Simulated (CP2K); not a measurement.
## Core excitations of dimethyl carbonate

Aim: the absorption lines of gas-phase dimethyl carbonate (C K edge), atom by atom, and how they depend on functional, basis and the core-level correction.

Calculated with CP2K 2026.2; linear-response TDDFT with core-valence separation, all-electron GAPW.

## 1. The starting structure

Bond lengths: C1–O2 1.426 Å, O2–C3 1.356 Å, C3–O4 1.222 Å, C3–O5 1.356 Å, O5–C6 1.426 Å, C1–H7 1.095 Å, C1–H8 1.094 Å, C1–H9 1.095 Å, C6–H10 1.094 Å, C6–H11 1.095 Å, C6–H12 1.095 Å. Angles: C1–O2–C3 113.8°, O2–C1–H7 110.6°, O2–C1–H8 108.1°, O2–C1–H9 110.6°, H7–C1–H8 108.4°, H7–C1–H9 110.8°, H8–C1–H9 108.4°, O2–C3–O4 125.9°, O2–C3–O5 108.2°, O4–C3–O5 125.9°, C3–O5–C6 113.8°, O5–C6–H10 108.1°, O5–C6–H11 110.6°, O5–C6–H12 110.6°.

## 2. Relaxing the start structure

The start structure is a rough guess, built from the bonding pattern.

The input, run.inp:

```
&GLOBAL
  PROJECT mol
  RUN_TYPE GEO_OPT
  PRINT_LEVEL LOW
  PREFERRED_DIAG_LIBRARY SCALAPACK
&END GLOBAL
&MOTION
  &GEO_OPT
    OPTIMIZER BFGS
    MAX_ITER 60
    MAX_FORCE 6.0E-4
    MAX_DR 6.0E-3
    RMS_DR 3.0E-3
  &END GEO_OPT
&END MOTION
&FORCE_EVAL
  &DFT
    BASIS_SET_FILE_NAME BASIS_MOLOPT_UZH
    POTENTIAL_FILE_NAME POTENTIAL_UZH
    CHARGE 0
    &MGRID
      CUTOFF 320
      REL_CUTOFF 40
    &END MGRID
    &SCF
      EPS_SCF 1.0E-6
      MAX_SCF 60
    &END SCF
    &XC
      &XC_FUNCTIONAL PBE
      &END XC_FUNCTIONAL
    &END XC
  &END DFT
  &SUBSYS
    &CELL
      ABC 14 14 14
      PERIODIC XYZ
    &END CELL
    &TOPOLOGY
      &CENTER_COORDINATES
      &END CENTER_COORDINATES
    &END TOPOLOGY
    &COORD
      C     2.329100    0.052100    0.092700
      O     1.121600   -0.609400    0.462900
      C     0.000100   -0.002000    0.001300
      O    -0.037400    1.016700   -0.672300
      O    -1.072700   -0.720700    0.416600
      C    -2.324300   -0.183900   -0.005500
      H     2.355000    1.065300    0.506100
      H     3.167300   -0.512400    0.510600
      H     2.437000    0.074700   -0.996400
      H    -3.117900   -0.831200    0.377900
      H    -2.387900   -0.169900   -1.098200
      H    -2.469900    0.820600    0.404300
    &END COORD
    &KIND C
      BASIS_SET TZV2P-MOLOPT-PBE-GTH-q4
      POTENTIAL GTH-PBE-q4
    &END KIND
    &KIND O
      BASIS_SET TZV2P-MOLOPT-PBE-GTH-q6
      POTENTIAL GTH-PBE-q6
    &END KIND
    &KIND H
      BASIS_SET TZV2P-MOLOPT-PBE-GTH-q1
      POTENTIAL GTH-PBE-q1
    &END KIND
  &END SUBSYS
&END FORCE_EVAL
```

Started as:

```sh
> OMP_NUM_THREADS=4 cp2k.psmp -i run.inp -o run.out
```

Numbers of over 12 decimals in the logs are rounded to 6 here.

The program printed:

```text
 [... set-up and first SCF ...]
    15 DIIS/Diag.  0.10E-05    1.3     0.00000072       -68.7083590760 -1.02E-11
  *** SCF run converged in    15 steps ***
  Electronic density on regular grids:        -36.0000000317       -0.0000000317
  Core density on regular grids:               35.9999999982       -0.0000000018
  Total charge density on r-space grids:       -0.0000000334
  Total charge density g-space grids:          -0.0000000334
  Overlap energy of the core charge distribution:               2.07201e-06
[...]
Total charge density on r-space grids:        0.0000000453
  Total charge density g-space grids:           0.0000000453
  Overlap energy of the core charge distribution:               2.03517e-06
  Self energy of the core charge distribution:               -173.057971
  Core Hamiltonian energy:                                     51.097397
  Hartree energy:                                              71.131709
  Exchange-correlation energy:                                -17.881722
  Total energy:                                               -68.710585
 ENERGY| Total FORCE_EVAL ( QS ) energy [hartree]            -68.710585
```

Elapsed: 4.2 min, on 4 threads of Arm Neoverse V1, shared host; peak memory 1.6 GiB; 10 min of CPU time.

The optimisation converged. Bond lengths (Å): C1–O2 1.448, O2–C3 1.350, C3–O4 1.218, C3–O5 1.357, O5–C6 1.449, C–H 1.094 to 1.097.

## 3. C K edge, PBEh(45%), aug-cc-pVDZ

One atom of each bonding pattern is excited: C1 (bonded to O and 3 H), counted 2 times and C3 (bonded to 3 O).

The input, run.inp:

```
&GLOBAL
  PROJECT mol
  RUN_TYPE ENERGY
  PRINT_LEVEL LOW
  PREFERRED_DIAG_LIBRARY SCALAPACK
&END GLOBAL
&FORCE_EVAL
  &DFT
    BASIS_SET_FILE_NAME EMSL_BASIS_SETS
    POTENTIAL_FILE_NAME POTENTIAL
    AUTO_BASIS RI_XAS MEDIUM
    CHARGE 0
    &MGRID
      CUTOFF 300
      REL_CUTOFF 50
      NGRIDS 5
    &END MGRID
    &QS
      METHOD GAPW
    &END QS
    &POISSON
      PERIODIC NONE
      PSOLVER WAVELET
    &END POISSON
    &SCF
      SCF_GUESS ATOMIC
      EPS_SCF 1.0E-07
      MAX_SCF 60
    &END SCF
    &XC
      &XC_FUNCTIONAL
        &HYB_GGA_XC_PBEH
          _BETA 0.45
        &END HYB_GGA_XC_PBEH
      &END XC_FUNCTIONAL
      &HF
        FRACTION 0.45
        &MEMORY
          MAX_MEMORY 6000
        &END MEMORY
      &END HF
    &END XC
    &XAS_TDP
      &DONOR_STATES
        DEFINE_EXCITED BY_INDEX
        ATOM_LIST 1 3
        STATE_TYPES 1s 1s
        N_SEARCH 6
        LOCALIZE
      &END DONOR_STATES
      TAMM_DANCOFF T
      N_EXCITED 30
      GRID C 150 200
      &KERNEL
        RI_REGION 3
        &XC_FUNCTIONAL
          &HYB_GGA_XC_PBEH
            _BETA 0.45
          &END HYB_GGA_XC_PBEH
        &END XC_FUNCTIONAL
        &EXACT_EXCHANGE
          FRACTION 0.45
        &END EXACT_EXCHANGE
      &END KERNEL
    &END XAS_TDP
    &LOCALIZE
    &END LOCALIZE
  &END DFT
  &SUBSYS
    &CELL
      ABC 15 15 15
      PERIODIC NONE
    &END CELL
    &TOPOLOGY
      &CENTER_COORDINATES
      &END CENTER_COORDINATES
    &END TOPOLOGY
    &COORD
      C     2.343505    0.078881    0.101463
      O     1.116453   -0.584598    0.491530
      C    -0.000189    0.000082    0.008172
      O    -0.031425    1.017094   -0.661367
      O    -1.064633   -0.744178    0.400465
      C    -2.339494   -0.203049   -0.023970
      H     2.366630    1.104290    0.490181
      H     3.143359   -0.522968    0.541838
      H     2.431752    0.103639   -0.991776
      H    -3.088344   -0.888961    0.382340
      H    -2.397900   -0.167663   -1.118771
      H    -2.479714    0.807432    0.379895
    &END COORD
    &KIND C
      BASIS_SET aug-cc-pVDZ
      POTENTIAL ALL
    &END KIND
    &KIND O
      BASIS_SET aug-cc-pVDZ
      POTENTIAL ALL
    &END KIND
    &KIND H
      BASIS_SET aug-cc-pVDZ
      POTENTIAL ALL
    &END KIND
  &END SUBSYS
&END FORCE_EVAL
```

The program printed:

```text
[banner, memory and clock lines left out]
 [... set-up lines ...]
 [... banner ...]
 TOTAL NUMBERS AND MAXIMUM NUMBERS
  Total number of            - Atomic kinds:                                   3
                             - Atoms:                                         12
                             - Shell sets:                                    78
                             - Shells:                                        84
                             - Primitive Cartesian functions:                144
                             - Cartesian basis functions:                    204
                             - Spherical basis functions:                    192
  Maximum angular momentum of the orbital basis functions:                     2
 SCF PARAMETERS         Density guess:                                    ATOMIC
                        max_scf:                                              60
                        max_scf_history:                                       0
                        max_diis:                                              4
                        eps_scf:                                        1.00E-07
                        eps_scf_history:                                0.00E+00
                        eps_diis:                                       1.00E-01
                        eps_eigval:                                     1.00E-05
                        level_shift [a.u.]:                             0.000000
                        Mixing method:                           DIRECT_P_MIXING
                        No outer SCF
 Extrapolation method: initial_guess
 Number of electrons:                                                         48
 Number of occupied orbitals:                                                 24
 Number of molecular orbitals:                                                24
 Number of orbital functions:                                                192
 Number of independent orbital functions:                                    192
 SCF WAVEFUNCTION OPTIMIZATION
  Step     Update method      Time    Convergence         Total energy    Change
     1 P_Mix/Diag. 0.40E+00   10.6     0.52854804      -344.6046984705 -3.45E+02
     2 P_Mix/Diag. 0.40E+00    3.1     0.31532057      -343.8793568547  7.25E-01
     3 P_Mix/Diag. 0.40E+00    3.1     0.18992971      -343.5686321727  3.11E-01
     4 P_Mix/Diag. 0.40E+00    3.1     0.11459502      -343.4295688962  1.39E-01
     5 P_Mix/Diag. 0.40E+00    3.1     0.06924192      -343.3637139769  6.59E-02
     6 DIIS/Diag.  0.44E-02    3.1     0.05032278      -343.3307267923  3.30E-02
     7 DIIS/Diag.  0.11E-02    3.0     0.00002156      -343.2909727676  3.98E-02
     8 DIIS/Diag.  0.11E-02    3.2     0.00074273      -343.2909729574 -1.90E-07
     9 DIIS/Diag.  0.47E-03    3.0     0.00035962      -343.2909768273 -3.87E-06
    10 DIIS/Diag.  0.19E-03    3.1     0.00009674      -343.2909775969 -7.70E-07
    11 DIIS/Diag.  0.66E-04    3.1     0.00003332      -343.2909776185 -2.16E-08
    12 DIIS/Diag.  0.32E-04    3.0     0.00000807      -343.2909776206 -2.08E-09
    13 DIIS/Diag.  0.74E-05    3.0     0.00000329      -343.2909776212 -5.50E-10
    14 DIIS/Diag.  0.22E-05    3.1     0.00000139      -343.2909776212 -3.69E-11
    15 DIIS/Diag.  0.19E-05    3.0     0.00000075      -343.2909776212 -5.85E-12
    16 DIIS/Diag.  0.11E-05    3.0     0.00000058      -343.2909776212 -1.82E-12
    17 DIIS/Diag.  0.54E-06    3.0     0.00000020      -343.2909776212 -3.41E-13
    18 DIIS/Diag.  0.15E-06    3.1     0.00000005      -343.2909776212 -5.68E-13
  *** SCF run converged in    18 steps ***
  Electronic density on regular grids:        -36.8380794394       11.1619205606
  Core density on regular grids:               48.0000000000       -0.0000000000
  Hard and soft densities (Lebedev):         -218.3503393306     -207.1884181385
  Total Rho_soft + Rho1_hard - Rho1_soft      -48.0000006314
  Total charge density (r-space):              -0.0000006314
  Total Rho_soft + Rho0_soft (g-space):        -0.0000007263
  Overlap energy of the core charge distribution:               6.16152e-06
  Self energy of the core charge distribution:               -314.531444
  Core Hamiltonian energy:                                    -38.556237
  Hartree energy:                                             102.312278
  Exchange-correlation energy:                                -10.862602
  Hartree-Fock Exchange energy:                               -19.044706
  GAPW| Exc from hard and soft atomic rho1:                   -13.980967
  GAPW| local Eh = 1 center integrals:                        -48.627306
  Total energy:                                              -343.290978
  !===========================================================================!
  !                              XAS TDP                                      !
  !    Starting TDDFPT driven X-rays absorption spectroscopy calculations     !
  !===========================================================================!
  # Create and initialize the XAS_TDP environment
 LOCALIZE| The spread relative to a set of orbitals is computed
 LOCALIZE| Orbitals to be localized: Those with index between          1 and        6
 LOCALIZE| Spread defined by the Berry phase operator
 LOCALIZE| Optimal unitary transformation generated by Jacobi algorithm
  XAS_TDP| Reference calculation: Restricted Closed-Shell Kohn-Sham
  XAS_TDP| Tamm-Dancoff Approximation (TDA): On
  XAS_TDP| Transition Dipole Representation: VELOCITY
  XAS_TDP| EPS_PGF_XAS: 1.0E-05 (= EPS_PGF_ORB)
  XAS_TDP| EPS_FILTER: 1.0E-10
  XAS_TDP| Radial Grid(s) Info: Kind,  na,  nr
                                   C, 150, 200
  XAS_TDP| RI Region's Radius:  3.00 Ang
  XAS_TDP| XC Kernel Functional(s) used for the kernel:
 [... set-up lines ...]
  XAS_TDP| Exact Exchange Kernel: Yes
  EXACT_EXCHANGE| Scale: 0.450
  EXACT_EXCHANGE| Potential : Coulomb
  EXACT_EXCHANGE| EPS_SCREENING: 1.0E-08
  XAS_TDP| Overlap matrix occupation:  1.00
  # Localizing core orbitals for better identification
    Spread Functional     sum_in -w_i ln(|z_in|^2)    sum_in w_i(1-|z_in|^2)
                          sum_in w_i(1-|z_in|^2)/n
    Initial Spread (Berry) :                 0.4770641225        0.4767192447
                                             0.0794532074
    Localization by iterative Jacobi rotation
    Localization  for spin   1 converged in      2 iterations
    Spread Functional     sum_in -w_i ln(|z_in|^2)    sum_in w_i(1-|z_in|^2)
                          sum_in w_i(1-|z_in|^2)/n
    Total Spread (Berry) :                   0.4556564166        0.4553484265
                                             0.0758914044
  # Diagonalize localized MOs wrt the KS matrix in the subspace of each excited
    atom for better donor state identification.
  # Assign the relevant subset of the    6  lowest energy MOs to excited atoms
                    Associated    Associated        Distance to   MO spread (Ang^2)
  Spin  MO index    atom index     atom kind    MO center (Ang)   -w_i ln(|z_ij|^2)
     1         4             3             C          3.596E-05           2.755E-02
     1         6             1             C          1.063E-04           2.756E-02
  # Integrating the xc kernel on the atomic grids ...
      Excited atom, natoms in RI_REGION:
                 1                    7
                 3                   10
  # Computing the RI 3-center Coulomb integrals ...
  # Computing the RI 3-center Exchange integrals for batch    1(/   1) of 2 atoms of kind: C
  # Start of calculations for donor state of type 1s for atom   1 of kind C
    The following localized MO(s) have been associated with the donor state(s)
    based on the overlap with the components of a minimal STO basis:
                                             Spin   MO index     overlap(sum)
                                                1          6          0.99380
    The next best overlap for spin 1 is 0.00000 for MO with index    1
    Mulliken population analysis retricted to the associated MO(s) yields:
                                                  Spin  MO index     charge
                                                     1         6      0.994
    Calculations done:
    First singlet XAS excitation energy (eV):                284.891285
  # Start of calculations for donor state of type 1s for atom   3 of kind C
    The following localized MO(s) have been associated with the donor state(s)
    based on the overlap with the components of a minimal STO basis:
                                             Spin   MO index     overlap(sum)
                                                1          4          1.00467
    The next best overlap for spin 1 is 0.00000 for MO with index    1
    Mulliken population analysis retricted to the associated MO(s) yields:
                                                  Spin  MO index     charge
                                                     1         4      1.006
    Calculations done:
    First singlet XAS excitation energy (eV):                285.189462
  !===========================================================================!
  !     End of TDDFPT driven X-rays absorption spectroscopy calculations      !
  !===========================================================================!
 ENERGY| Total FORCE_EVAL ( QS ) energy [hartree]           -343.290978
```

Run time: 72 s. Hardware: 4 threads; peak memory 2.6 GiB.

192 basis functions. The leading line of an atom is its first one with 35 % of the strongest within 2.5 eV of its lowest line over the strength cut. The first lines with a strength over 0.0015, states within 0.01 eV together:

```csv
atom,energy (eV),states,"strength, one atom"
"C1 (bonded to O and 3 H), 2 alike",284.89,1,0.0446
,286.17,1,0.0250
,286.19,1,0.0222
,286.79,1,0.0017
,286.93,1,0.0035
,287.67,1,0.0038
,287.70,1,0.0031
C3 (bonded to 3 O),285.19,1,0.0842
,288.99,1,0.0019
,289.88,1,0.0043
,291.37,1,0.0054
,291.87,1,0.0026
,292.26,1,0.0121
,292.68,1,0.0453
```

On this uncorrected scale the thresholds (GW2X ionisation energy less its shift, from the run below) lie at C1 287.5 and C3 290.9 eV; lines above them are discretised continuum.

Broadened with Gaussians of full width 0.5 eV, alike atoms added (oscillator strength per eV; rows of zeros left out):

```csv
E (eV),sum,C1,C3
284.25,0.002,0.002,0.000
284.50,0.032,0.031,0.001
284.75,0.153,0.134,0.019
285.00,0.253,0.147,0.106
285.25,0.192,0.041,0.151
285.50,0.059,0.005,0.054
285.75,0.029,0.024,0.005
286.00,0.124,0.124,0.000
286.25,0.168,0.168,0.000
286.50,0.061,0.061,0.000
286.75,0.021,0.021,0.000
287.00,0.017,0.017,0.000
287.25,0.010,0.010,0.000
287.50,0.040,0.040,0.000
287.75,0.081,0.081,0.000
288.00,0.067,0.067,0.000
288.25,0.054,0.054,0.000
288.50,0.075,0.075,0.000
288.75,0.099,0.097,0.002
289.00,0.071,0.067,0.004
289.25,0.028,0.027,0.002
289.50,0.010,0.008,0.002
289.75,0.013,0.006,0.007
290.00,0.011,0.004,0.007
290.25,0.005,0.002,0.003
290.50,0.003,0.002,0.002
290.75,0.005,0.002,0.003
291.00,0.007,0.003,0.004
291.25,0.015,0.006,0.009
291.50,0.021,0.011,0.010
291.75,0.029,0.020,0.009
292.00,0.037,0.020,0.017
292.25,0.056,0.019,0.037
```

## 4. GW2X correction, C K edge

Changed: GW2X switched on. The orbitals of the earlier run with this functional and basis are copied in, so most of the SCF is skipped.

Changes to run.inp since step 3:

```diff
@@ -25,3 +25,3 @@
     &SCF
-      SCF_GUESS ATOMIC
+      SCF_GUESS RESTART
       EPS_SCF 1.0E-07
@@ -64,2 +64,4 @@
       &END KERNEL
+      &GW2X
+      &END GW2X
     &END XAS_TDP
```

The program printed:

```text
 [... SCF ...]
 Total energy:                                              -343.290978
 [...]
  # Start of calculations for donor state of type 1s for atom   1 of kind C
    The following localized MO(s) have been associated with the donor state(s)
    based on the overlap with the components of a minimal STO basis:
                                             Spin   MO index     overlap(sum)
                                                1          6          0.99380
    The next best overlap for spin 1 is 0.00000 for MO with index    1
    Mulliken population analysis retricted to the associated MO(s) yields:
                                                  Spin  MO index     charge
                                                     1         6      0.994
    - GW2X correction for donor MO with spin  1 and MO index    6:
                             iteration                convergence (eV)
                                     1                       11.132018
                                     2                        1.168216
                                     3                        0.006479
      Final GW2X shift for this donor MO (eV):   6.777858
    Calculations done:
    First singlet XAS excitation energy (eV):                291.669142
    Ionization potentials for XPS (GW2X):                    294.295439
  # Start of calculations for donor state of type 1s for atom   3 of kind C
    The following localized MO(s) have been associated with the donor state(s)
    based on the overlap with the components of a minimal STO basis:
                                             Spin   MO index     overlap(sum)
                                                1          4          1.00467
    The next best overlap for spin 1 is 0.00000 for MO with index    1
    Mulliken population analysis retricted to the associated MO(s) yields:
                                                  Spin  MO index     charge
                                                     1         4      1.006
    - GW2X correction for donor MO with spin  1 and MO index    4:
                             iteration                convergence (eV)
                                     1                       11.305024
                                     2                        1.092147
                                     3                        0.005221
      Final GW2X shift for this donor MO (eV):   6.678062
    Calculations done:
    First singlet XAS excitation energy (eV):                291.867524
    Ionization potentials for XPS (GW2X):                    297.618426
  !===========================================================================!
  !     End of TDDFPT driven X-rays absorption spectroscopy calculations      !
  !===========================================================================!
 ENERGY| Total FORCE_EVAL ( QS ) energy [hartree]           -341.724273
```

The job ended after 21 s (4 threads; peak memory 2.7 GiB; 58 s of CPU time).

The closing ENERGY line (-341.724 Ha) differs from the SCF total energy (-343.291 Ha); it is printed after the GW2X step and isn't used here.

Against PBEh(45%) in aug-cc-pVDZ, the leading lines move by +6.78 eV (C1, to 291.67) and +6.68 eV (C3, to 291.87).

```csv
atom,GW2X shift (eV),core ionisation energy (eV),leading line (eV),term value (eV)
C1,6.78,294.30,291.67,2.63
C3,6.68,297.62,291.87,5.75
```

[end of part 1 of 2]

[Banner, clock and machine lines of the logs are left out without a mark of their own.]

[Logs are printed without paths, hosts, clocks, repeated set-up lines and the standing remarks that a program may print on its own settings, such as how far it seeks lower states.]

[Hosts, paths, dates, database ids (printed as entryN), source tags and the programs' standing remarks are cut or masked in the printed files.]
